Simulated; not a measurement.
# Photoemission of C(111) with CH2Cl on 25 % of the top atoms and H on the rest, part 3 of 3

What would XPS and angle-resolved spectra of C(111) with CH2Cl on 25 % of the top atoms and H on the rest look like?

DFT, PBE, plane-wave PAW, default files, scalar-relativistic.

So far. Step 2 (Layer-resolved bands, DOS and potential): The largest force component on a free atom is 0.014 eV/Å, so the atoms are at rest for these settings too.

## Step 3: Core holes

XPS shifts tell sites apart. Each chosen atom gets a core hole in a self-consistent pass of its own.

input.yaml

```yaml
crystal:
  lattice:
    - [5.044499777, 0.0, 0.0]
    - [2.5222498885, 4.3686649563, 0.0]
    - [0.0, 0.0, 21.8081889229]
  atoms:
    - { symbol: Cl, position: [-0.1404691211, 0.2861224371, 0.7141849574] }
    - { symbol: H, position: [0.9028735724, -0.1571013552, 0.6746081394] }
    - { symbol: H, position: [0.252342632, 0.8374895584, 0.6747196097] }
    - { symbol: C_h, position: [0.015214724, -0.0318408627, 0.6594370082] }
    - { symbol: H, position: [0.4958055064, 0.0076721475, 0.633708681] }
    - { symbol: H, position: [0.0084924726, 0.4921164154, 0.6328907433] }
    - { symbol: H, position: [0.4998468397, 0.4917526114, 0.6329115695] }
    - { symbol: C_h, position: [-0.0009610058, 0.0019151412, 0.587072572] }
    - { symbol: C, position: [0.4993935081, 0.0010468204, 0.583120343] }
    - { symbol: C, position: [0.0015162877, 0.4994013923, 0.5827133601] }
    - { symbol: C, position: [0.4991993476, 0.4992901718, 0.5827243896] }
    - { symbol: C, position: [0.8334307088, 0.333180057, 0.5615469036] }
    - { symbol: C, position: [0.3334048636, 0.3331832154, 0.5598657897] }
    - { symbol: C, position: [0.8333185524, 0.8340746732, 0.5615501132] }
    - { symbol: C, position: [0.3325698597, 0.8340073752, 0.5615609143] }
    - { symbol: C, position: [0.8342248466, 0.3315396111, 0.4901660118] }
    - { symbol: C, position: [0.3334838621, 0.33302759, 0.4894427906] }
    - { symbol: C, position: [0.833904432, 0.8343997124, 0.4901897533] }
    - { symbol: C, position: [0.3316708082, 0.8343421241, 0.490193213] }
    - { symbol: C_h, position: [0.1665419147, 0.166500466, 0.4662207544] }
    - { symbol: C, position: [0.6669393812, 0.1665226999, 0.4662146901] }
    - { symbol: C, position: [0.1665049438, 0.6669377484, 0.4663041634] }
    - { symbol: C, position: [0.6666633908, 0.6666438924, 0.4668363743] }
    - { symbol: C, position: [0.166666667, 0.166666667, 0.395486857] }
    - { symbol: C, position: [0.666666667, 0.166666667, 0.395486857] }
    - { symbol: C, position: [0.166666667, 0.666666667, 0.395486857] }
    - { symbol: C, position: [0.666666667, 0.666666667, 0.395486857] }
    - { symbol: C, position: [0.0, 0.0, 0.371878657] }
    - { symbol: C, position: [0.5, 0.0, 0.371878657] }
    - { symbol: C, position: [0.0, 0.5, 0.371878657] }
    - { symbol: C, position: [0.5, 0.5, 0.371878657] }
    - { symbol: H, position: [0.0, 0.0, 0.320980345] }
    - { symbol: H, position: [0.5, 0.0, 0.320980345] }
    - { symbol: H, position: [0.0, 0.5, 0.320980345] }
    - { symbol: H, position: [0.5, 0.5, 0.320980345] }
kpoints:
  mp_grid: { grid: [6, 6, 1] }
scf:
  occupations: { method: fermi_dirac, width: 0.02 }
  n_extra_bands: 25
hamiltonian:
  xc: pbe
  pseudopotentials: { kind: paw }
output:
  forces: true
  write_potential: true
  volumetric_format: []
  core_levels:
    shells: { C_h: "1s" }
    counted_from: conduction_bottom
    add_spin: false
efield:
  axis: 3
  dipole_correction: true
```

The run is started by

```console
> dft run input.yaml --threads 4 --pin off --max-ram 11264MiB --backend cpu --events-out ev --progress --plain --runs-dir out
```

Numbers of over 12 decimals in the logs are rounded to 6 here.

The log of the run:

```text
[...]
Crystal: 35 atoms, lattice volume = 480.603 Å³
Basis set: ecut = 420 eV, 9499 PW (Γ), exchange–correlation on 72×72×300 points (8 copies of the dense FFT grid, shifted against one another)
Bands: 83, of which v1, the nominal top of the filled ones, is band 58 counted from 1 (57 counted from 0)
Symmetry: 1 space group operations
[...]
k-points: 20 of 36 (time reversal used)
[...]
SCF iter   1: F=—  HF=-7495.032036 eV  |F-HF|=—  |Δ(HF+E_count)|=         —  Δρ=3.54e-3  dr2=2.53e-1  ethr=1.77e-3  p=-0.095 e·Å  D=-3.58e-2 V/Å  ΔV_dip=0.78 eV  dr2_dipole=2.48e-4  V_vac-E_F(+/−)=3.66/2.89 eV  ⟨swp⟩=15.3  Hψ=13203  notcnv=0  defer=208
[...]
SCF iter   8: F=-7494.981829 eV  HF=-7494.981829 eV  |F-HF|=7.54e-9  |Δ(HF+E_count)|=   8.08e-8  Δρ=1.86e-6  dr2=2.04e-8  ethr=8.62e-11  p=-0.141 e·Å  D=-5.32e-2 V/Å  ΔV_dip=1.16 eV  dr2_dipole=4.24e-9  V_vac-E_F(+/−)=3.41/2.25 eV  ⟨swp⟩=32.1  Hψ=19507  notcnv=0
SCF 1 converged in 8 iterations: F = -7494.981829 eV  dr2 = 2.04e-8
[...]
── core hole 1/3: 1s of C_h 3 ──
── 1s of C_h 3: 285.669 eV over the cell without the hole, in 30 iterations ──
── core hole 2/3: 1s of C_h 7 ──
── 1s of C_h 7: 287.143 eV over the cell without the hole, in 29 iterations ──
── core hole 3/3: 1s of C_h 19 ──
── 1s of C_h 19: 287.233 eV over the cell without the hole, in 20 iterations ──
SCF converged after 8 iterations
Free energy (F): -7494.981829 eV
[...]
Internal energy: -7494.981829 eV  (E = F + TS)
E sigma→0 (E₀):  -7494.981829 eV
Fermi energy:    3.020271 eV
Dipole field:    D = -0.053113 V/Å  (p = -0.141066 e·Å, saw-weighted, corrected)
Work function:   Φ+ = 3.4078 eV   Φ− = 2.2496 eV
[...]
--- Forces (eV/Å), atoms counted from 1 ---
  atom   1  Cl     -0.00190059    -0.00386714    -0.00507926
  atom   2  H       0.00355062     0.00300225     0.00107785
  atom   3  H       0.00028933     0.00568897     0.00060703
  atom   4  C_h    -0.00021801    -0.01356610    -0.00320406
  atom   5  H       0.00025583    -0.00085222    -0.00194928
  atom   6  H       0.00232625     0.00301409     0.00487885
  atom   7  H      -0.00233324     0.00286569     0.00471526
  atom   8  C_h    -0.00008573    -0.00358811     0.00256817
  atom   9  C      -0.00018568     0.00025763     0.00038621
  atom  10  C      -0.00105396    -0.00140740    -0.00213829
  atom  11  C       0.00010721    -0.00025950    -0.00247366
  atom  12  C       0.00034306     0.00272915     0.00007291
  atom  13  C      -0.00000513    -0.00032279     0.00035834
  atom  14  C      -0.00152546     0.00256663     0.00087743
  atom  15  C       0.00069379     0.00289514     0.00037926
  atom  16  C       0.00146722     0.00104575     0.00018041
  atom  17  C      -0.00015808     0.00118258     0.00013316
  atom  18  C       0.00099938    -0.00114892    -0.00055164
  atom  19  C      -0.00015213     0.00111105    -0.00012713
  atom  20  C_h    -0.00054145     0.00009275    -0.00063419
  atom  21  C      -0.00089086    -0.00001627     0.00147674
  atom  22  C       0.00141078    -0.00062335    -0.00147674
  atom  23  C      -0.00041944    -0.00015583    -0.00006520
  atom  24  C      -0.05870171    -0.03607252    -0.95607417
  atom  25  C       0.05870927    -0.03483007    -0.95832506
  atom  26  C      -0.00112465     0.06884738    -0.92465569
  atom  27  C      -0.00068258     0.00271386    -0.72565433
  atom  28  C       0.00007593     0.00050484     0.71803753
  atom  29  C      -0.00008747    -0.00035491     0.79846694
  atom  30  C       0.00029799    -0.00066583     0.80376140
  atom  31  C      -0.00028610    -0.00060537     0.80348646
  atom  32  H      -0.00001470    -0.00072248     0.10559480
  atom  33  H       0.00002334    -0.00333215     0.11149050
  atom  34  H      -0.00238464     0.00188126     0.11179995
  atom  35  H       0.00220171     0.00201796     0.11181878
  max |Σ_I F_I| component: 2.41e-4 eV/Å
--- Band table (eV; the first three rows and the last of 20) ---
  k-point 0: bands = [... 54 lower, 0.4919, 0.5087, 1.5489, 1.5588, 4.4723, 4.8068, 5.5250, 6.0843, ... 21 higher]
  k-point 1: bands = [... 54 lower, 0.1993, 0.3340, 0.8387, 1.2994, 4.6319, 4.7552, 5.7341, 6.2715, ... 21 higher]
  k-point 2: bands = [... 54 lower, -0.7678, -0.5262, 0.1413, 0.6457, 4.7378, 5.1193, 6.0084, 6.5936, ... 21 higher]
  k-point 19: bands = [... 54 lower, -0.3381, -0.2346, -0.1398, -0.1221, 4.8491, 5.8680, 5.8759, 6.7145, ... 21 higher]
--- Core levels from the conduction bottom, as differences alone (as output.core_levels.counted_from types it; a hole's nearest image at 5.0 Å) ---
  the holes have no spin, as output.core_levels.add_spin types it
  atom         alike  shell      binding/eV   shift/eV difference/eV images/eV   SCF
  C_h 3            1     1s               –     +0.000       285.669         –    30
  C_h 7            1     1s               –     +1.475       287.143         –    29
  C_h 19           1     1s               –     +1.564       287.233         –    20
  the dataset of C_h with a 1s hole: scattering error 0.003 eV (0.001 eV in the local channel); free atom: scalar-relativistic, large and small components
```

Run time: 6.6 min. Hardware: 4 threads of Arm Neoverse V2, shared host; peak memory 1.6 GiB.

Levels are total-energy differences with one electron taken from the core. The electron stays in the lowest empty state, so these are excitation energies, not binding energies. The hole's nearest image is 5.0 Å away, and the holes carry no spin, so absolute levels are rough.

```csv
atom,region,shell,level (eV),shift (eV),j lines (eV),doubts
C4,adsorbate,1s,285.67,-1.56,-,-
C8,layer 1,1s,287.14,-0.09,-,-
C20,middle,1s,287.23,+0.00,-,-
```

Shifts count from the last listed atom of each element. With the electron kept in the cell, its attraction to the hole differs by site and enters these shifts.

The C 1s lines of the listed atoms alone (other atoms of the cell aren't counted), as Gaussians 0.8 eV wide, no depth weighting. Table of intensity by C 1s level; read off at these points:

```csv
C 1s level (eV),intensity (%)
284.20,0.00444
284.30,0.0151
284.40,0.0474
284.50,0.137
284.60,0.360
284.70,0.868
284.80,1.92
284.90,3.91
285.00,7.28
285.10,12.4
285.20,19.5
285.30,28.0
285.40,36.9
285.50,44.6
285.60,49.4
285.68,50.4
285.70,50.2
285.80,46.8
285.90,40.1
286.00,31.6
286.10,23.2
286.20,16.4
286.30,12.5
286.40,12.1
286.50,15.8
286.60,24.1
286.70,36.8
286.80,52.8
286.90,70.3
287.00,86.0
287.10,96.7
287.19,100.0
287.20,99.9
287.30,94.8
287.40,82.6
287.50,66.1
287.60,48.6
287.70,32.8
287.80,20.3
287.90,11.6
288.00,6.06
288.10,2.90
288.20,1.28
288.30,0.519
288.40,0.193
288.50,0.0658
288.60,0.0205
288.70,0.00593
```

## Step 4: Results

* ionisation potential: 4.87 eV (upper face; lower face 3.71 eV)
* electron affinity (Kohn–Sham): 1.96 eV (slab's lowest empty level against the upper vacuum)
* C core shifts among the listed atoms, from the last listed one: -1.56 to +0.00 eV

What this shows: The valence top of C(111) with CH2Cl on 25 % of the top atoms and H on the rest lies 4.87 eV (upper face; lower face 3.71 eV) below the vacuum and the lowest empty level 1.96 eV below the vacuum of the upper face. That empty level sits on the lower face (86 % of its weight), so it is a surface level and no edge of the bulk's conduction band; it lies 0.80 eV below the vacuum of that face. Only the strongest levels a point were stored, too few to count surface states. The upper face's value lies 1.16 eV above that of the hydrogen-covered lower face; the difference is the dipole step of the groups. Core shifts: C -1.56 to +0.00 eV. Among the sites run, the most bound C 1s level is that of C20 (middle), bonded to 4 C; the least bound, 1.56 eV shallower, that of C4 (adsorbate), bonded to 2 H, 1 Cl and 1 C. These are excitation energies with the electron kept in the cell, so its attraction to the hole, which differs by site, enters the order. At 21.2 eV the valence spectrum has its highest listed peaks within 10.8 eV at 2.9 eV (C 2p), 4.8 eV (C 2p), 5.8 eV (C 2p) and 10.2 eV (C 2p). At 1486.7 eV the valence spectrum has its highest listed peaks within 21.9 eV at 2.9 eV (Cl 3p), 10.8 eV (C 2s), 12.7 eV (C 2s), 14.6 eV (C 2s) and 17.1 eV (Cl 3s). The shell named is the one with most of the intensity, cross sections included, not always the one with most states there. In the main run, from 1486.7 eV towards hard X-rays the Cl 3s share grows by 17 points, as its cross section falls more slowly with photon energy than those of the shells it gains on. The slab's own atoms span 4.7 Å, so bulk bands appear as a few quantum-well levels, and states of the two faces can mix. The affinity uses the Kohn–Sham gap, which is too small, so the true affinity is lower and the true ionisation potential usually higher.

[Logs are printed without paths, hosts, clocks, repeated set-up lines and the standing remarks that a program may print on its own settings, such as how far it seeks lower states.]

[Hosts, paths, dates, database ids (printed as entryN), source tags and the programs' standing remarks are cut or masked in the printed files.]

[Maps of the electrostatic potential energy from the program leave out the sawtooth potential of an applied field or a dipole correction, so their vacuum need not be flat; work functions include it.]
